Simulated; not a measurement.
**Cs2TaF6 (started from the K2PtCl6 type) (Fm-3m): how robust is the cRPA U?**

What does U in Cs2TaF6 (started from the K2PtCl6 type) (Fm-3m) depend on besides the window?

Program: an electronic-structure code. Level of theory: constrained RPA on PBE, plane waves, PAW. Results are calculated unless marked as measured.

The structure was built from a prototype and need not be the compound's stable phase.

## Step 1: Starting point

It takes space group Fm-3m (No. 225, cubic). Conventional cell: a = 9.401 Å, b = 9.401 Å, c = 9.401 Å, α = 90.00°, β = 90.00°, γ = 90.00°. Nearest to Cs lie 12 F at 3.34 Å. Ta has 6 F at 2.00 Å nearest. Nearest to F lie 1 Ta at 2.00 Å and 4 Cs at 3.34 Å. Farther neighbours and most contacts between anions are not listed.

Structure file:

```cif
data_structure
_symmetry_space_group_name_H-M 'Fm-3m'
_symmetry_Int_Tables_number 225
_cell_length_a 9.4008
_cell_length_b 9.4008
_cell_length_c 9.4008
_cell_angle_alpha 90.000
_cell_angle_beta 90.000
_cell_angle_gamma 90.000
_cell_volume 830.80
loop_
_atom_site_label
_atom_site_type_symbol
_atom_site_symmetry_multiplicity
_atom_site_Wyckoff_symbol
_atom_site_fract_x
_atom_site_fract_y
_atom_site_fract_z
_atom_site_occupancy
Cs1 Cs 8 c 0.75000 0.75000 0.75000 1
Ta1 Ta 4 a 0.00000 0.00000 0.00000 1
F1 F 24 e 0.71266 0.00000 0.50000 1
```

The structure was relaxed with PBE. The structure type comes from a generator and need not be one that this composition takes. The structure was generated from a model, not taken from a measurement. The runs that relaxed it are not among those shown. The program's search for lower electronic states was switched off, so nothing shows that the state found is the lowest. Spin-orbit coupling is left out unless a step names it. The default PAW set here is soft_2. Its files were made with PBE.

## Step 2: Base: Ta t2g, bands v1 to c2, 2×2×2 mesh, medium accuracy

Constrained RPA screens the interaction with every transition except those inside the target bands, which a later many-body model would treat itself.

input.yaml

```yaml
crystal:
  lattice:
    - [4.70040353, 4.70040353, 0.0]
    - [4.70040353, 0.0, -4.70040353]
    - [0.0, 4.70040353, -4.70040353]
  atoms:
    - { symbol: Cs, position: [0.25, 0.25, 0.25] }
    - { symbol: Cs, position: [0.75, 0.75, 0.75] }
    - { symbol: Ta, position: [0.0, 0.0, 0.0] }
    - { symbol: F, position: [0.2126611682, 0.2126611682, 0.7873388318] }
    - { symbol: F, position: [0.7873388318, 0.7873388318, 0.2126611682] }
    - { symbol: F, position: [0.2126611682, 0.7873388318, 0.2126611682] }
    - { symbol: F, position: [0.7873388318, 0.2126611682, 0.7873388318] }
    - { symbol: F, position: [0.7873388318, 0.2126611682, 0.2126611682] }
    - { symbol: F, position: [0.2126611682, 0.7873388318, 0.7873388318] }
kpoints:
  mp_grid: { grid: [4, 4, 4] }
hamiltonian:
  xc: pbe
scf:
  occupations: { method: gaussian, width: 0.08 }
  n_extra_bands: 19
  max_iter: 150
  lower_state_search: "off"
output:
  crpa:
    kmesh: [2, 2, 2]
    target_bands: [v1, c2]
    projections: [{ species: Ta, l: d, shell: 5, orbitals: [dxz, dyz, dxy] }]
  local_orbitals:
    kmesh: [4, 4, 4]
    orbitals: [{ species: Ta, l: d, shell: 5, orbitals: [dxz, dyz, dxy] }]
    window: { bands: [v1, c2] }
    seedname: lo
```

On the command line:

```bash
> dft run input.yaml --threads 4 --pin off --max-ram 14745MiB --backend cpu --events-out ev --progress --plain --runs-dir out
```

Numbers of over 12 decimals in the logs are rounded to 6 here.

Output:

```text
scf.n_extra_bands = 19 over 37 filled bands (N_el = 73.0): the run solves 56 bands
Engine: dft, aarch64-unknown-linux-gnu
Pseudopotentials: kind: paw
Pseudopotential: Cs, paw, valence charge 9, recommended cutoff 420 eV (normal), Cs.paw
Pseudopotential: Ta, paw, valence charge 13, recommended cutoff 420 eV (normal), Ta.paw
Pseudopotential: F, paw, valence charge 7, recommended cutoff 420 eV (normal), F.paw
Functional definition: PBE
  parameter kappa = 0.804
  parameter beta = 0.066725
  exchange = pbe_x(kappa = kappa, mu = beta*pi^2/3)
  correlation = pbe_c(beta = beta)
Crystal: 9 atoms, lattice volume = 207.699 Å³
Basis set: ecut = 420 eV, 4015 PW (Γ)
Bands: 56, of which v1, the nominal top of the filled ones, is band 37 counted from 1 (36 counted from 0)
Symmetry: 48 space group operations
Space group: Fm-3m (ITA 225), of the structure as read, at distance tolerance 5.9e-5 Å
k-points: 8 of 64
Non-local potential: Cs, projectors of the file, l = 0: 3, l = 1: 2, l = 2: 2, l = 3: 2
Non-local potential: Ta, projectors of the file, l = 0: 3, l = 1: 2, l = 2: 2, l = 3: 1
Non-local potential: F, projectors of the file, l = 0: 2, l = 1: 2, l = 2: 1
PAW form: soft (Blöchl's): semilocal exchange-correlation on the pseudo side does not see the compensation charge
PAW one-centre angular grid: Cs, 194 points (default); XC on 64 Gauss nodes
PAW one-centre angular grid: Ta, 590 points (default); XC on 64 Gauss nodes
PAW one-centre angular grid: F, 110 points (default); XC on 64 Gauss nodes
Initial density: superposition of atomic densities (neutral atoms: chi_scale 0, normalization atom), corrected by the library's trained network
Initial wavefunctions: pseudopotential atomic-orbital guess
Functional: x = pbe(κ = 0.804, μ = 0.219515), c = pbe(β = 0.066725)
SCF iter   1: F=—  HF=-26134.016034 eV  |F-HF|=—  |Δ(HF+E_count)|=         —  Δρ=2.77e-3  dr2=2.65e-2  ethr=1.77e-3  ⟨swp⟩=6.4  Hψ=2113  notcnv=0  defer=32
preconditioner: auto → LDOS  [insulator: Δε(μ)=6.763 eV  Ē_g=16.393 eV  σ=0.080 eV  W_gap=0.56  n_scr=50 (ndim 8)  ℏωp=20.8 eV  f_vac=0.197  D(μ)=24.41/eV (n_scr^D=330)  ε∞_Penn≈2.6  β→1.0]
SCF iter   2: F=—  HF=-26134.012991 eV  |F-HF|=—  |Δ(HF+E_count)|=   3.04e-3  Δρ=2.10e-3  dr2=1.56e-2  ethr=3.63e-5  ⟨swp⟩=2.9  Hψ=859  notcnv=0  defer=60
SCF iter   3: F=—  HF=-26134.012623 eV  |F-HF|=—  |Δ(HF+E_count)|=   3.67e-4  Δρ=1.72e-3  dr2=1.22e-2  ethr=2.14e-5  ⟨swp⟩=1.2  Hψ=358  notcnv=0  defer=60
SCF iter   4: F=—  HF=-26134.011407 eV  |F-HF|=—  |Δ(HF+E_count)|=   1.22e-3  Δρ=1.68e-3  dr2=8.95e-3  ethr=1.68e-5  ⟨swp⟩=1.0  Hψ=356  notcnv=0  defer=60
SCF iter   5: F=—  HF=-26134.009285 eV  |F-HF|=—  |Δ(HF+E_count)|=   2.12e-3  Δρ=7.06e-4  dr2=1.07e-3  ethr=1.23e-5  ⟨swp⟩=2.0  Hψ=519  notcnv=0  defer=60
SCF iter   6: F=—  HF=-26134.009134 eV  |F-HF|=—  |Δ(HF+E_count)|=   1.51e-4  Δρ=8.43e-5  dr2=1.62e-5  ethr=1.47e-6  ⟨swp⟩=2.0  Hψ=519  notcnv=0  defer=60
SCF iter   7: F=—  HF=-26134.009135 eV  |F-HF|=—  |Δ(HF+E_count)|=   5.06e-7  Δρ=2.29e-5  dr2=7.94e-7  ethr=2.22e-8  ⟨swp⟩=2.2  Hψ=682  notcnv=0  defer=61
SCF iter   8: F=-26134.009136 eV  HF=-26134.009136 eV  |F-HF|=7.89e-9  |Δ(HF+E_count)|=   8.83e-7  Δρ=3.58e-6  dr2=2.00e-8  ethr=1.37e-10  ⟨swp⟩=10.1  Hψ=2038  notcnv=0
SCF 1 converged in 8 iterations: F = -26134.009136 eV  dr2 = 2.00e-8
[...]
NSCF: frozen V_eff on 11 k-points
NSCF: frozen V_eff on 3 k-points
[...]
cRPA screening: q 1/8
cRPA screening: q 2/8
cRPA screening: q 6/8 (q-point 4)
SCF converged after 8 iterations
Free energy (F): -26134.009136 eV
Harris-Foulkes:  -26134.009136 eV  (|F-HF|=7.89e-9)
Internal energy: -26133.931547 eV  (E = F + TS)
E sigma→0 (E₀):  -26133.970342 eV
Entropy (-TS):   -0.077588 eV (-8.621 meV/atom)
Fermi energy:    7.091410 eV
--- Per-component energies (eV) ---
  E_band       = -673.182750
  E_kinetic    = 1887.069089
  E_local      = -6966.675585  (includes V_loc(G=0)·N_el)
  E_nonlocal   = 513.712671
  E_hartree    = 2755.836684
  E_xc         = -1045.642610
  E_vxc        = -1069.888152  (∫ρ·V_xc dr)
  E_paw        = -19732.044595  (= ΣΔE_a)
  E_vpaw       = -549.083134  (= ΣTr[D̂ρ^β])
  E_aug_tail   = 0.012383  (compensation charges beyond the density's cutoff)
  E_ewald      = -3546.199585
  E_smearing   = -0.077588  (= −TS)
  E_closure    = -0.000000  (closes the sum)
  Σ components = -26134.009136   (vs F -26134.009136, Δ=0.00e0)
--- Band table (eV; the first three rows and the last of 8) ---
  k-point 0: bands = [... 33 lower, 0.2264, 0.2264, 0.2264, 7.0981, 7.0981, 7.0981, 7.3963, 8.9725, ... 15 higher]
  k-point 1: bands = [... 33 lower, 0.2058, 0.2066, 0.2066, 7.1212, 7.1212, 7.1278, 7.9702, 9.3268, ... 15 higher]
  k-point 2: bands = [... 33 lower, 0.1818, 0.1818, 0.1832, 7.1410, 7.1410, 7.1606, 9.1034, 9.2076, ... 15 higher]
  k-point 7: bands = [... 33 lower, 0.1375, 0.1853, 0.1853, 7.1548, 7.1548, 7.2052, 9.2713, 9.5881, ... 15 higher]
--- cRPA (band scheme, projected local orbitals): target bands 37..39 (1-based), 3 Wannier function(s), 2×2×2 mesh, 78 bands' worth read of 83 solved, ecut_chi 136.0 eV, v(q+G=0) probe_charge, pair densities all_electron ---
  χ-basis size per q: N_G = 725..754
  window electrons = 1.0000, filled by tetrahedron_uncorrected; constrained ε̄⁻¹(q = 0, 0) head = 0.493671; min gauge Gram eig = 0.7643
  Kanamori averages over each shell's own Wannier functions (sites counted from 0, functions from 1):
    Site 2, 5D, 3 of 5 d orbitals (Wannier functions 1, 2, 3; wannier90's mr 2, 3, 5):
      screened: U = 5.7298 eV, U' = 5.0139 eV, J = 0.3377 eV
      screened, to within: U = 1.9e-2 eV, U' = 1.9e-2 eV, J = 5.2e-4 eV
      bare: V = 11.8120 eV, V' = 10.8461 eV, J = 0.4563 eV
  Hermiticity witness max|P − P†| over intra, direct and exchange elements: 7.11e-15 eV (screened), 5.57e-27 eV (bare)
  Reality witness max|Im| over intra, direct and exchange elements: 2.89e-19 eV (screened), 5.35e-19 eV (bare)
```

Run time: 22 s. Hardware: 4 threads of Arm Neoverse V2, shared host; peak memory 0.96 GiB.

The column dr2 measures how far the density is from self-consistency, as an energy; F and HF (Harris–Foulkes) agree once it is small.

This step gave:

```
U                                                 : 5.730 eV
U prime (inter-orbital)                           : 5.014 eV
J                                                 : 0.3377 eV
bare V                                            : 11.81 eV
bare J                                            : 0.4563 eV
stated bound on U                                 : 0.01805 eV
U over bare V                                     : 0.4851
electrons in the window                           : 1.000
head of the constrained inverse dielectric matrix : 0.4937
least eigenvalue of the projection's overlap      : 0.7643
target functions                                  : 3
bands in the sums                                 : 78
r.m.s. miss of the model bands                    : 3.77e-5 eV
width of the target bands                         : 0.1071 eV
weight of the projected orbitals in the window    : 0.7802
```

On the Ta t2g shell, screening brings the on-site interaction from 11.8 eV down to U = 5.73 eV.

## Step 3: Changed: 4×4×4 mesh

Changes to input.yaml since step 2:

```diff
@@ -26,9 +26,4 @@
   crpa:
-    kmesh: [2, 2, 2]
+    kmesh: [4, 4, 4]
     target_bands: [v1, c2]
     projections: [{ species: Ta, l: d, shell: 5, orbitals: [dxz, dyz, dxy] }]
-  local_orbitals:
-    kmesh: [4, 4, 4]
-    orbitals: [{ species: Ta, l: d, shell: 5, orbitals: [dxz, dyz, dxy] }]
-    window: { bands: [v1, c2] }
-    seedname: lo
```

Output:

```text
[...]
Crystal: 9 atoms, lattice volume = 207.699 Å³
Basis set: ecut = 420 eV, 4015 PW (Γ)
Bands: 56, of which v1, the nominal top of the filled ones, is band 37 counted from 1 (36 counted from 0)
Symmetry: 48 space group operations
[...]
k-points: 8 of 64
[...]
SCF iter   1: F=—  HF=-26134.016034 eV  |F-HF|=—  |Δ(HF+E_count)|=         —  Δρ=2.77e-3  dr2=2.65e-2  ethr=1.77e-3  ⟨swp⟩=6.4  Hψ=2113  notcnv=0  defer=32
[...]
SCF iter   8: F=-26134.009136 eV  HF=-26134.009136 eV  |F-HF|=7.89e-9  |Δ(HF+E_count)|=   8.83e-7  Δρ=3.58e-6  dr2=2.00e-8  ethr=1.37e-10  ⟨swp⟩=10.1  Hψ=2038  notcnv=0
SCF 1 converged in 8 iterations: F = -26134.009136 eV  dr2 = 2.00e-8
[...]
NSCF: frozen V_eff on 8 k-points
[...]
cRPA screening: q 1/64
cRPA screening: q 2/64
cRPA screening: q 10/64 (q-point 3)
cRPA screening: q 14/64 (q-point 6)
cRPA screening: q 20/64 (q-point 7)
cRPA screening: q 44/64 (q-point 8)
cRPA screening: q 56/64 (q-point 11)
cRPA screening: q 59/64 (q-point 28)
SCF converged after 8 iterations
Free energy (F): -26134.009136 eV
[...]
Internal energy: -26133.931547 eV  (E = F + TS)
E sigma→0 (E₀):  -26133.970342 eV
Entropy (-TS):   -0.077588 eV (-8.621 meV/atom)
Fermi energy:    7.091410 eV
[...]
--- Band table (eV; the first three rows and the last of 8) ---
  k-point 0: bands = [... 33 lower, 0.2264, 0.2264, 0.2264, 7.0981, 7.0981, 7.0981, 7.3963, 8.9725, ... 15 higher]
  k-point 1: bands = [... 33 lower, 0.2058, 0.2066, 0.2066, 7.1212, 7.1212, 7.1278, 7.9702, 9.3268, ... 15 higher]
  k-point 2: bands = [... 33 lower, 0.1818, 0.1818, 0.1832, 7.1410, 7.1410, 7.1606, 9.1034, 9.2076, ... 15 higher]
  k-point 7: bands = [... 33 lower, 0.1375, 0.1853, 0.1853, 7.1548, 7.1548, 7.2052, 9.2713, 9.5881, ... 15 higher]
[...]
χ-basis size per q: N_G = 725..754
[...]
Site 2, 5D, 3 of 5 d orbitals (Wannier functions 1, 2, 3; wannier90's mr 2, 3, 5):
      screened: U = 5.6943 eV, U' = 4.9782 eV, J = 0.3386 eV
      screened, to within: U = 6.2e-3 eV, U' = 6.2e-3 eV, J = 4.6e-4 eV
      bare: V = 11.7539 eV, V' = 10.7873 eV, J = 0.4565 eV
[...]
```

Elapsed: 5.3 min, on 4 threads; peak memory 1.3 GiB.

Numbers from this step:

```yaml
u: 5.694 eV
u_prime_inter_orbital: 4.978 eV
j: 0.3386 eV
bare_v: 11.75 eV
bare_j: 0.4565 eV
stated_bound_on_u: 0.006125 eV
u_over_bare_v: 0.4845
electrons_in_the_window: 1.000
head_of_the_constrained_inverse_dielectric_matrix: 0.4932
least_eigenvalue_of_the_projection_s_overlap: 0.7643
target_functions: 3
bands_in_the_sums: 78
width_of_the_target_bands: 0.1071 eV
weight_of_the_projected_orbitals_in_the_window: 0.7802
```

On the Ta t2g shell, screening brings the on-site interaction from 11.8 eV down to U = 5.69 eV.

## Step 4: Changed: smooth pair densities

Changes to input.yaml since step 3:

```diff
@@ -26,4 +26,5 @@
   crpa:
-    kmesh: [4, 4, 4]
+    kmesh: [2, 2, 2]
     target_bands: [v1, c2]
     projections: [{ species: Ta, l: d, shell: 5, orbitals: [dxz, dyz, dxy] }]
+    pair_densities: pseudo
```

Output:

```text
[...]
Crystal: 9 atoms, lattice volume = 207.699 Å³
Basis set: ecut = 420 eV, 4015 PW (Γ)
Bands: 56, of which v1, the nominal top of the filled ones, is band 37 counted from 1 (36 counted from 0)
Symmetry: 48 space group operations
[...]
k-points: 8 of 64
[...]
χ-basis size per q: N_G = 725..754
[...]
Site 2, 5D, 3 of 5 d orbitals (Wannier functions 1, 2, 3; wannier90's mr 2, 3, 5):
      screened: U = 5.7599 eV, U' = 5.0199 eV, J = 0.3492 eV
      screened, to within: U = 1.5e-3 eV, U' = 1.5e-3 eV, J = 9.1e-5 eV
      screened, sum over states alone: U = 6.2919 eV, U' = 5.4505 eV, J = 0.3926 eV
      bare: V = 11.8120 eV, V' = 10.8461 eV, J = 0.4563 eV
[...]
[key lines of the parts left out:]
SCF converged after 8 iterations
Free energy (F): -26134.009136 eV
Fermi energy:    7.091410 eV
```

The job ended after 23 s (4 threads; peak memory 0.79 GiB).

Numbers from this step:

```
U                                                 : 5.760 eV
U prime (inter-orbital)                           : 5.020 eV
J                                                 : 0.3492 eV
bare V                                            : 11.81 eV
bare J                                            : 0.4563 eV
stated bound on U                                 : 0.001411 eV
U over bare V                                     : 0.4876
electrons in the window                           : 1.000
head of the constrained inverse dielectric matrix : 0.4946
least eigenvalue of the projection's overlap      : 0.7643
target functions                                  : 3
bands in the sums                                 : 78
width of the target bands                         : 0.1071 eV
weight of the projected orbitals in the window    : 0.7802
```

On the Ta t2g shell, screening brings the on-site interaction from 11.8 eV down to U = 5.76 eV.

## Step 5: Changed: sums over states on smooth products

Changes to input.yaml since step 4:

```diff
@@ -29,2 +29,5 @@
     projections: [{ species: Ta, l: d, shell: 5, orbitals: [dxz, dyz, dxy] }]
+    accuracy: sum_over_states
     pair_densities: pseudo
+    n_empty_bands: 74
+    ecut_chi: 136
```

Output:

```text
[...]
Crystal: 9 atoms, lattice volume = 207.699 Å³
Basis set: ecut = 420 eV, 4015 PW (Γ)
Bands: 56, of which v1, the nominal top of the filled ones, is band 37 counted from 1 (36 counted from 0)
Symmetry: 48 space group operations
[...]
k-points: 8 of 64
[...]
χ-basis size per q: N_G = 725..754
[...]
U and J over all bands: no bound (output.crpa.accuracy: sum_over_states); those below are of the sums over the bands read on the sphere of ecut_chi alone
[...]
Site 2, 5D, 3 of 5 d orbitals (Wannier functions 1, 2, 3; wannier90's mr 2, 3, 5):
      screened: U = 6.0074 eV, U' = 5.1808 eV, J = 0.3869 eV
      bare: V = 11.8120 eV, V' = 10.8461 eV, J = 0.4563 eV
[...]
[key lines of the parts left out:]
SCF converged after 8 iterations
Free energy (F): -26134.009136 eV
Fermi energy:    7.091410 eV
```

The job ended after 4.9 s (4 threads; peak memory 0.62 GiB; 18 s of CPU time).

This variant gives U = 6.01 eV against 5.73 eV. It is a finite sum over empty states with no bound on its error and stays out of the table below.

(Continued in part 2 of 2.)

[Paths, hosts, dates, memory and timing lines, banners, echoed tables and standing remarks are left out of the program output.]

[Logs are printed without paths, hosts, clocks, repeated set-up lines and the standing remarks that a program may print on its own settings, such as how far it seeks lower states.]

[Runs of the session that timed out or met a known fault of the program may be left out.]

[Hosts, paths, dates, database ids (printed as entryN), source tags and the programs' standing remarks are cut or masked in the printed files.]
